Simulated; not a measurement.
Computed results, one entry a study.

**λ, α²F and ρ(T) of MnV in the B2 ordering**

Symmetry: Pm-3m, No. 221, cubic system. Conventional cell: a = 2.837 Å, b = 2.837 Å, c = 2.837 Å, α = 90.00°, β = 90.00°, γ = 90.00°. Nearest to Mn lie 8 V at 2.46 Å. Nearest to V lie 8 Mn at 2.46 Å. Farther neighbours are not listed.

```xyz
2
Lattice="2.8365 0.0000 0.0000 0.0000 2.8365 0.0000 0.0000 0.0000 2.8365" Properties=species:S:1:pos:R:3 pbc="T T T"
Mn    0.0000    0.0000    0.0000
V     1.4183    1.4183    1.4183
```

* method: DFT PBEsol, scalar-relativistic, plane waves, PAW
* program: unnamed code
* settings of one run: cutoff 420 eV, 9×9×9 k-mesh, Methfessel-Paxton occupations, smearing width 0.2 eV, 16×16×16 scattering mesh, 3×3×3 q-mesh
* cost: 9 runs, 3.9 min in all on 4 threads of Arm Neoverse V1, shared host (the runs of this entry)
* notes: The structure was built from a prototype and need not be the compound’s stable phase. The resistivity is not converged: the component that moves most changes by 29 % between the two finest meshes at 300 K. The structure is a hand-built model. In the run quoted no mode is imaginary at the wavevectors of the 3×3×3 mesh; wavevectors off that mesh are interpolated. Only scattering by harmonic phonons counts; impurities, grain boundaries and thermal expansion are left out. The structure was built by hand as an ordered model, and its stability against other phases was not tested.
* run: PBEsol, q 3×3×3, k 9×9×9, scattering 16×16×16
* coupling constant λ: 0.147
* log mean phonon energy ħω_log: 30.0 meV
* states at the Fermi level: 0.291 states/eV/spin/cell
* resistivity at 300 K: 5.68 μΩ cm
* Drude plasma energy: 4.88 eV
* resistivity times mean free path: 12.8 × 10⁻¹⁶ Ω m²
* Hall coefficient at 300 K: 69 × 10⁻¹¹ m³/C
* change between its two finest scattering meshes: λ 31 %, resistivity at 300 K 29 %
* time of that run: 2.1 min

On the last rung that gave a resistivity at the base settings (q 3×3×3, k 9×9×9, scattering 16×16×16), MnV in the B2 ordering has λ = 0.15 and a phonon-limited resistivity of 5.68 μΩ cm at 300 K.

[Logs are printed without paths, hosts, clocks, repeated set-up lines and the standing remarks that a program may print on its own settings, such as how far it seeks lower states.]

[Hosts, paths, dates, database ids (printed as entryN), source tags and the programs' standing remarks are cut or masked in the printed files.]
